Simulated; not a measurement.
# Electron–phonon scattering in PtWAu in the AlB2 type, part 2 of 4

Aim: how strongly do electrons couple to phonons in PtWAu in the AlB2 type, and what resistivity does that give?

DFT PBE, scalar-relativistic, plane waves, PAW; PAW set soft_1.

So far. Step 2 (Rough relaxation): The largest force is now zero by symmetry and the largest stress component 0.063 GPa. Step 3 (Relaxation): The largest force is now zero by symmetry and the largest stress component 0.050 GPa. The relaxed cell has a = 4.546, c = 2.719 Å (conventional setting).

The structure was built from a prototype and need not be the compound's stable phase.

## 4. Relaxing tightly for phonons

No force is left; the cell is relaxed once more with another smearing and tight thresholds.

Input file input.yaml:

```yaml
crystal:
  lattice:
    - [4.5461433914, 0.0, 0.0]
    - [-2.2730716957, 3.9370756661, 0.0]
    - [0.0, 0.0, 2.7194776156]
  atoms:
    - { symbol: W, position: [0.0, 0.0, 0.0] }
    - { symbol: Au, position: [0.3333333333, 0.6666666667, 0.5] }
    - { symbol: Pt, position: [0.6666666667, 0.3333333333, 0.5] }
kpoints:
  mp_grid: { grid: [9, 9, 12] }
hamiltonian:
  xc: pbe
  pseudopotentials: { kind: paw, paw: { folder: soft_1 } }
scf:
  occupations: { method: methfessel_paxton, width: 0.2 }
output:
  forces: true
  stress: true
  eigenvalues: true
relax:
  adjacent_minimum: "off"
  f_tol: 0.001
  max_steps: 60
  cell: { stress_tol: 0.01 }
```

Started as:

```
$ dft run input.yaml --threads 4 --pin off --max-ram 12288MiB --backend cpu --events-out ev --progress --plain --runs-dir out
```

Numbers of over 12 decimals in the logs are rounded to 6 here.

Log:

```text
[the first part of the log is left out]
  E_vxc        = -764.176352  (∫ρ·V_xc dr)
  E_paw        = -27790.862600  (= ΣΔE_a)
  E_vpaw       = -872.388667  (= ΣTr[D̂ρ^β])
  E_aug_tail   = 0.002831  (compensation charges beyond the density's cutoff)
  E_ewald      = -7155.096221
  E_smearing   = 0.002527  (= −TS)
  E_closure    = 0.000000  (closes the sum)
  Σ components = -36061.446844   (vs F -36061.446844, Δ=0.00e0)
[...]
--- Stress (GPa, compression-positive) ---
        0.000117       0.000000       0.000000
        0.000000       0.000117       0.000000
        0.000000       0.000000      -0.000576
  P = ⅓ Tr σ = -0.0001 GPa (-0.001 kbar)
--- Band table (eV; the first three rows and the last of 84) ---
[...]
--- Relaxed structure (3 steps of the walk, 2 accepted, 1 SCFs on fresh bases) ---
[...]
cell:  # Å, volume = 48.6903 Å³
    - [4.546664, 0.0, 0.0]
    - [-2.273332, 3.937527, 0.0]
    - [0.0, 0.0, 2.719734]
  atoms:
    - { symbol: W, position: [0, 0, 0.0] }
    - { symbol: Au, position: [0.333333, 0.666667, 0.500000] }
    - { symbol: Pt, position: [0.666667, 0.333333, 0.500000] }
```

Run time: 14 s. Hardware: 4 threads of Arm Neoverse V1, shared host; peak memory 0.49 GiB.

Little changed from the start: no atom moved by 0.005 Å and no cell edge by 0.1 %.

Numbers from this step:

* pressure: -1.14e-4 GPa
* volume per atom: 16.23 Å³/atom

The largest force is now zero by symmetry and the largest stress component 5.8e-4 GPa, small enough for phonons.

## 5. Lattice stability: q 2×2×2, k 4×4×6

Before any scattering is computed, the phonons show whether the structure is a minimum.

Input file input.yaml:

```yaml
crystal:
  lattice:
    - [4.5466644388, 0.0, 0.0]
    - [-2.2733322194, 3.9375269065, 0.0]
    - [0.0, 0.0, 2.7197336176]
  atoms:
    - { symbol: W, position: [0.0, 0.0, 0.0] }
    - { symbol: Au, position: [0.3333333333, 0.6666666667, 0.5] }
    - { symbol: Pt, position: [0.6666666667, 0.3333333333, 0.5] }
kpoints:
  mp_grid: { grid: [4, 4, 6] }
hamiltonian:
  xc: pbe
  pseudopotentials: { kind: paw, paw: { folder: soft_1 } }
scf:
  occupations: { method: methfessel_paxton, width: 0.2 }
output:
  eigenvalues: true
phonons:
  method: dfpt
  qmesh: [2, 2, 2]
  temperatures: { t_max: 1000, t_step: 50 }
  qpath:
    path:
      - [[0.0, 0.0, 0.0], [0.5, 0.0, 0.0], [0.33333333, 0.33333333, 0.0], [0.0, 0.0, 0.0], [0.0, 0.0, 0.5], [0.5, 0.0, 0.5], [0.33333333, 0.33333333, 0.5], [0.0, 0.0, 0.5]]
      - [[0.5, 0.0, 0.5], [0.5, 0.0, 0.0]]
      - [[0.33333333, 0.33333333, 0.5], [0.33333333, 0.33333333, 0.0]]
    npoints: 10
```

Log:

```text
[...]
Crystal: 3 atoms, lattice volume = 48.690 Å³
Basis set: ecut = 420 eV, 951 PW (Γ), exchange–correlation on 64×64×40 points (8 copies of the dense FFT grid, shifted against one another)
Bands: 31, of which v1, the nominal top of the filled ones, is band 26 counted from 1 (25 counted from 0)
Symmetry: 12 space group operations
k-points: 16 of 96 (time reversal used)
[...]
SCF iter   1: F=—  HF=-36064.693352 eV  |F-HF|=—  |Δ(HF+E_count)|=         —  Δρ=1.52e-1  dr2=2.04e1  ethr=3.10e-3  ⟨swp⟩=4.1  Hψ=1601  notcnv=0
[...]
SCF iter  11: F=-36061.529975 eV  HF=-36061.529975 eV  |F-HF|=7.28e-12  |Δ(HF+E_count)|=  1.46e-11  S|Δr|=    0.00e0  Δρ=4.06e-8  dr2=5.44e-13  ethr=1.00e-12  ⟨swp⟩=6.8  Hψ=2160  notcnv=0
SCF 1 converged in 11 iterations: F = -36061.529975 eV  dr2 = 5.44e-13
[...]
phonons: the bands overlap, so this run is a metal and interpolates without the dipole-dipole term. If the crystal is really an insulator or semiconductor, its LO-TO splitting is missing
NSCF: frozen V_eff on 16 k-points
[...]
DFPT response loops at q = (0, 0, 0) (fractional): preconditioner auto → Kerker (q_TF=auto, 2.749 Å⁻¹) (partly filled bands, converged f_vac=0.000); β = 1.00, the filter's whole step (`scf.mixing.beta` (0.50) is not read by the response loops under this deck's `scf.mixing.preconditioner`; to damp them name `kerker` or `kerker_dos`, under which they read `scf.mixing.beta`, and type it under 1.00, their step now; both keys bind the ground state too); Broyden in place of MSR1
[...]
SCF converged after 11 iterations
Stability not checked: this state was not tested for a lower state beside it, because cold or Methfessel-Paxton smearing, or corrected tetrahedra, fill the levels in a way that the test cannot read (fill_not_monotonic; see scf.lower_state_search)
Free energy (F): -36061.529975 eV
[...]
Internal energy: -36061.537931 eV  (E = F + TS)
E sigma→0 (E₀):  -36061.531964 eV
Entropy (-TS):   0.007956 eV (2.652 meV/atom)
Fermi energy:    22.330746 eV
Step filling:    the computed levels leave a gap of 0.3909 eV = 2.0 smearing widths at the electron count; against every level under it full and every level over it empty, smearing changes F+E_penalty+E_count by +2.975 meV and its σ→0 estimate by +0.986 meV
[...]
--- Band table (eV; the first three rows and the last of 16) ---
  k-point 0: bands = [... 22 lower, 19.7592, 19.7592, 20.2510, 20.2510, 24.4804, 24.4804, 26.2441, 28.4889, ... 1 higher]
  k-point 1: bands = [... 22 lower, 19.3545, 20.1278, 21.2146, 21.2146, 23.6848, 23.6848, 26.4485, 27.9392, ... 1 higher]
  k-point 2: bands = [... 22 lower, 19.9531, 22.6897, 22.6897, 22.9017, 22.9417, 22.9417, 26.8384, 27.2204, ... 1 higher]
  k-point 15: bands = [... 22 lower, 20.9926, 21.0615, 21.3294, 22.0733, 23.6715, 23.8511, 25.6398, 27.6209, ... 1 higher]
--- Phonons (Γ-DFPT): 6 representative perturbations + reference (Σ response iterations 18) ---
  ASR residual: 6.292e-5 → 0.000e0 eV/Å²; symmetrization residual: 3.089e-5 eV/Å²
  ASR residual per site (eV/Å²): 1.88e-5 6.29e-5 4.31e-5
  Γ frequencies (cm⁻¹): 0.00 0.00 0.00 55.12 82.20 119.18 119.18 197.91 197.91
--- Phonons (arbitrary-q DFPT): 4 irreducible q on the 2×2×2 mesh ---
  q = [0.0000, 0.0000, 0.0000] (star 1, of the zone-centre solve; hermiticity 3.76e-6, symmetrization 1.23e-12): -0.00 -0.00 0.00 55.12 82.20 119.18 119.18 197.91 197.91
  q = [0.0000, 0.0000, -0.5000] (star 1, 6 solved perturbations in 132 linear systems a pass and spin channel, the states on 28 of 96 k-point pairs; hermiticity 1.35e-6, symmetrization 1.68e-8): 55.43 55.43 138.23 139.01 139.01 180.24 182.48 182.48 203.04
  q = [0.0000, -0.5000, 0.0000] (star 3, 9 solved perturbations on 28 of 96 k-point pairs; hermiticity 1.97e-5, symmetrization 6.06e-6): 32.34 56.48 63.86 65.94 99.94 113.97 126.74 183.22 203.40
[...]
sum rule: each row above includes the acoustic sum rule's correction from the zone centre's row sums; it moved no ω² by more than (0.29 cm⁻¹)²
  mesh force constants: q→R imaginary residual 1.69e-17; ASR residual 6.292e-5 → 0.000e0 eV/Å²; symmetrization residual 1.421e-14 eV/Å²
  interpolated dispersion: 93 rows × 9 modes
  density of states and harmonic sums: on the 16×16×24 q-mesh, interpolated from the force constants of a 2×2×2 supercell (no non-analytic term)
  largest difference from the sums on the solved wave vectors: F 2.90e-2 eV, S 6.08e-5 and C_V 3.18e-5 eV/K
  zero-point energy: 0.069031 eV/cell   skipped modes (ω ≤ 0): 7, of them read as no rigid motion or as one in doubt: 4 (5.859e-3 modes/cell left out, lowest -10.26 cm⁻¹)   left out of the sums: 7.05e-4 of the cell's modes: C_V's classical limit lies that fraction below 3 k_B per atom; for a crystal, a wire or a layer, F and S can be off by more, and a phonons.interpolated_qmesh denser along its periods is the remedy for the sampling
```

It took 39 s on 4 threads; peak memory 0.57 GiB; 2.4 min of CPU time.

In the SCF lines HF is the Harris–Foulkes energy and dr2 the Hartree energy of the density residual, in eV; the loop may stop once dr2 is under the threshold and the program's other checks hold. Hψ counts applications of the Hamiltonian.

Numbers from this step:

- zero point energy: 0.06903 eV/cell
- share of imaginary modes in the plain interpolation between solved wavevectors: 8.00e-4
- highest frequency, solved or plainly interpolated: 210.4 cm⁻¹
- Debye temperature (second moment): 249 K

Solved on the 2×2×2 mesh alone; all other wavevectors are interpolated. The phonon branches at the labelled points (cm⁻¹):

```csv
point,branch 1,branch 2,branch 3,branch 4,branch 5,branch 6,branch 7,branch 8,branch 9
Γ,0,0,0,55,82,119,119,198,198
halfway,31,39,51,78,84,110,119,191,201
M,32,56,64,66,100,114,127,183,203
halfway,40,51,61,64,100,116,135,174,208
K,45,50,57,60,104,113,152,159,210
halfway,36,42,50,76,93,110,120,187,203
Γ,0,0,0,55,82,119,119,198,198
halfway,45,45,106,128,128,133,149,190,190
A,55,55,138,139,139,180,182,182,203
halfway,40,85,117,135,142,178,184,187,199
L,12,85,120,132,144,167,189,191,195
halfway,8,87,124,134,142,158,190,194,194
H,-11,87,137,139,139,142,191,193,197
halfway,36,92,112,135,142,175,185,189,198
A,55,55,138,139,139,180,182,182,203
jump to L,12,85,120,132,144,167,189,191,195
halfway,42,74,116,118,127,138,150,176,198
M,32,56,64,66,100,114,127,183,203
jump to H,-11,87,137,139,139,142,191,193,197
halfway,27,77,118,121,142,143,147,153,204
K,45,50,57,60,104,113,152,159,210
```

The phonon branches as a text plot (rows in cm⁻¹):

```
    206 |   **********          ***           ***      **   *****
    197 |***          ******   *   ***********   ******  ***
    187 |   ***      *      ****  ************** **    ****
    178 |      **   *         * *****        **** * ***   **
    169 |          *         * *     **     *    ***       *
    160 |        **           *        **  *       *          ***
    150 |        **         **            *         *      ******
    141 |          *           ******************** **   ****
    132 |      **          *****  ************   **** *  *** *
    123 |******     ********  *       ***  * **  *** * **   ***
    113 | ** ***********   * *     ***              *****    ****
    104 |   ********        *               *         ***      **
     95 |   *       **    **        *       *         *       *
     86 |*             ***         * ******* *   **      ***
     76 | ***       ***   *                   *    **       ** *
     67 |  * **** **              *                  ****     ***
     58 |**  ******   *****    ***             **      **       *
     49 | ***   *******     ***   *           *      **
     40 |       *   ** *   *       *         *     **  *      ***
     30 |  *****      *  *          *       *           *   **
     21 |**           **  *          *            *
     12 |*             * *            **   *     *         *
      3 |*              *               *                 *
     -7 |                                **              *
         Γ    M   K     Γ       A     L  H     A|L     M|H      K
```

Lowest modes at the softest wavevector of the mesh. Modes at q = (0.500, 0.500, 0.500), with each element's share of the kinetic energy:

```csv
mode,frequency (cm⁻¹),W %,Au %,Pt %
1,12.1,0,50,50
2,85.0,88,9,4
3,120.4,12,46,42
4,131.8,100,0,0
5,144.0,92,6,2
6,167.1,0,45,54
```

Displacements in mode 1 (12.1 cm⁻¹), the largest set to 1, in the home cell:
```
W1   0.00  0.00  0.00
Au2  0.57  0.99  0.00
Pt3 -0.58 -1.00  0.00
```

Displacements in mode 6 (167.1 cm⁻¹), the largest set to 1, in the home cell:
```
W1   0.00  0.00  0.10
Au2  0.91 -0.52  0.00
Pt3 -1.00  0.58  0.00
```

Among the solved wavevectors the lowest mode, translations apart, is 12.1 cm⁻¹, so these are real on this k mesh.

## 6. Electron–phonon run: q 2×2×2, k 4×4×6, scattering 8×8×12

The cheapest meshes give a first estimate and the cost of a run.

input.yaml: that of step 5 with these lines changed.

```diff
@@ -28 +28,6 @@
     npoints: 10
+  electrical_resistivity:
+    mesh: [8, 8, 12]
+    temperatures: [20.0, 50.0, 77.0, 100.0, 150.0, 200.0, 300.0, 400.0, 600.0, 800.0]
+  superconductivity: { mesh: [8, 8, 12], eliashberg_equations: false }
+  electron_occupations: "off"
```

Log:

```text
[the first part of the log is left out]
  E_nonlocal   = 273.920948
  E_hartree    = 1589.987562
  E_xc         = -715.093860
  E_vxc        = -764.121742  (∫ρ·V_xc dr)
  E_paw        = -27790.877119  (= ΣΔE_a)
  E_vpaw       = -872.411939  (= ΣTr[D̂ρ^β])
  E_aug_tail   = 0.002831  (compensation charges beyond the density's cutoff)
  E_ewald      = -7155.096221
  E_smearing   = 0.007956  (= −TS)
  E_closure    = 0.000000  (closes the sum)
  Σ components = -36061.529975   (vs F -36061.529975, Δ=0.00e0)
--- Band table (eV; the first three rows and the last of 16) ---
  k-point 0: bands = ["-84.3354", "-76.7266", "-52.7595", "-35.7152", "-35.7152", "-35.5113", "-30.9060", "-30.9060", "-30.6627", "-16.9901", "-16.9901", "-16.2611", "11.8166", "14.8866", "16.4672", "16.4672", "16.5180", "17.5930", "17.5930", "18.1895", "18.1895", "18.9605", "19.7592", "19.7592", "20.2510", "20.2510", "24.4804", "24.4804", "26.2441", "28.4889", "28.6435"]
  k-point 1: bands = ["-84.3329", "-76.7230", "-52.7441", "-35.7101", "-35.7101", "-35.5680", "-30.8987", "-30.8987", "-30.7393", "-16.9655", "-16.9655", "-16.4986", "12.5551", "15.5839", "16.3754", "16.3754", "16.8234", "16.8234", "17.5303", "17.9394", "17.9394", "19.3545", "19.3545", "20.1278", "21.2146", "21.2146", "23.6848", "23.6848", "26.4485", "27.9392", "29.8139"]
  k-point 2: bands = ["-84.3281", "-76.7157", "-52.7130", "-35.6997", "-35.6997", "-35.6802", "-30.8904", "-30.8841", "-30.8841", "-16.9531", "-16.9159", "-16.9159", "14.2341", "15.5779", "15.5779", "16.2384", "16.2384", "17.1382", "17.8401", "17.8401", "18.4655", "18.4655", "19.9531", "22.6897", "22.6897", "22.9017", "22.9417", "22.9417", "26.8384", "27.2204", "29.7780"]
  k-point 15: bands = ["-84.3256", "-76.7122", "-52.6974", "-35.7359", "-35.6957", "-35.6920", "-30.9655", "-30.8806", "-30.8754", "-17.1676", "-16.8920", "-16.8913", "14.8050", "15.3562", "15.7569", "16.2008", "16.5778", "16.9654", "17.5001", "18.3958", "18.8591", "20.5838", "20.9926", "21.0615", "21.3294", "22.0733", "23.6715", "23.8511", "25.6398", "27.6209", "27.7677"]
--- Phonons (Γ-DFPT): 6 representative perturbations + reference (Σ response iterations 24) ---
  ASR residual: 2.751e-5 → 0.000e0 eV/Å²; symmetrization residual: 8.734e-7 eV/Å²
  ASR residual per site (eV/Å²): 1.13e-5 2.75e-5 1.91e-5
  Γ frequencies (cm⁻¹): 0.00 0.00 0.00 55.12 82.20 119.18 119.18 197.90 197.90
--- Phonons (arbitrary-q DFPT): 4 irreducible q on the 2×2×2 mesh ---
  q = [0.0000, 0.0000, 0.0000] (star 1, of the zone-centre solve; hermiticity 1.06e-7, symmetrization 1.24e-12): -0.00 -0.00 0.00 55.12 82.20 119.18 119.18 197.90 197.90
  q = [0.0000, 0.0000, -0.5000] (star 1, 6 solved perturbations in 132 linear systems a pass and spin channel, the states on 28 of 96 k-point pairs; hermiticity 3.21e-8, symmetrization 5.01e-11): 55.43 55.43 138.23 139.01 139.01 180.24 182.48 182.48 203.04
  q = [0.0000, -0.5000, 0.0000] (star 3, 9 solved perturbations on 28 of 96 k-point pairs; hermiticity 1.36e-5, symmetrization 5.26e-6): 32.34 56.48 63.86 65.94 99.94 113.97 126.74 183.22 203.40
  q = [0.0000, -0.5000, -0.5000] (star 3, 9 solved perturbations on 28 of 96 k-point pairs; hermiticity 4.53e-6, symmetrization 1.69e-6): 12.06 84.96 120.42 131.77 144.03 167.10 189.01 191.30 194.60
  sum rule: each row above includes the acoustic sum rule's correction from the zone centre's row sums; it moved no ω² by more than (0.19 cm⁻¹)²
  mesh force constants: q→R imaginary residual 1.69e-17; ASR residual 2.751e-5 → 0.000e0 eV/Å²; symmetrization residual 1.243e-14 eV/Å²
  interpolated dispersion: 93 rows × 9 modes
  density of states and harmonic sums: on the 16×16×24 q-mesh, interpolated from the force constants of a 2×2×2 supercell (no non-analytic term)
  largest difference from the sums on the solved wave vectors: F 2.90e-2 eV, S 6.08e-5 and C_V 3.18e-5 eV/K
  zero-point energy: 0.069031 eV/cell   skipped modes (ω ≤ 0): 7, of them read as no rigid motion or as one in doubt: 4 (5.859e-3 modes/cell left out, lowest -10.26 cm⁻¹)   left out of the sums: 7.05e-4 of the cell's modes: C_V's classical limit lies that fraction below 3 k_B per atom; for a crystal, a wire or a layer, F and S can be off by more, and a phonons.interpolated_qmesh denser along its periods is the remedy for the sampling
Error: electrical resistivity: the mode of lowest frequency at the wavevector [0.2500, 0.3750, -0.5000] is imaginary, -7.82 cm⁻¹ (written negative): every mode at the wavevectors of the force constants' own supercell is real, and this one is interpolated between them; take force constants of more repeats (phonons.supercell, under dfpt phonons.qmesh), or, with a block electrical_resistivity or superconductivity, name a file of force constants under which the crystal is stable (phonons.electron_phonon_force_constants)
The harmonic force constants that this run solved are whole in <dir>
```

It took 49 s on 4 threads; peak memory 0.58 GiB.

The run ended with an error.

The program's message: “electrical resistivity: the mode of lowest frequency at the wavevector [0.2500, 0.3750, -0.5000] is imaginary, -7.82 cm⁻¹ (written negative): every mode at the wavevectors of the force constants' own …”

The run stops because a mode is imaginary on the scattering mesh, where no scattering rate is defined; denser k meshes, other smearings and, between solved wavevectors, finer q meshes show whether the instability is real.

(Continued in part 3 of 4.)

[Logs are printed without paths, hosts, clocks, repeated set-up lines and the standing remarks that a program may print on its own settings, such as how far it seeks lower states.]

[Hosts, paths, dates, database ids (printed as entryN), source tags and the programs' standing remarks are cut or masked in the printed files.]
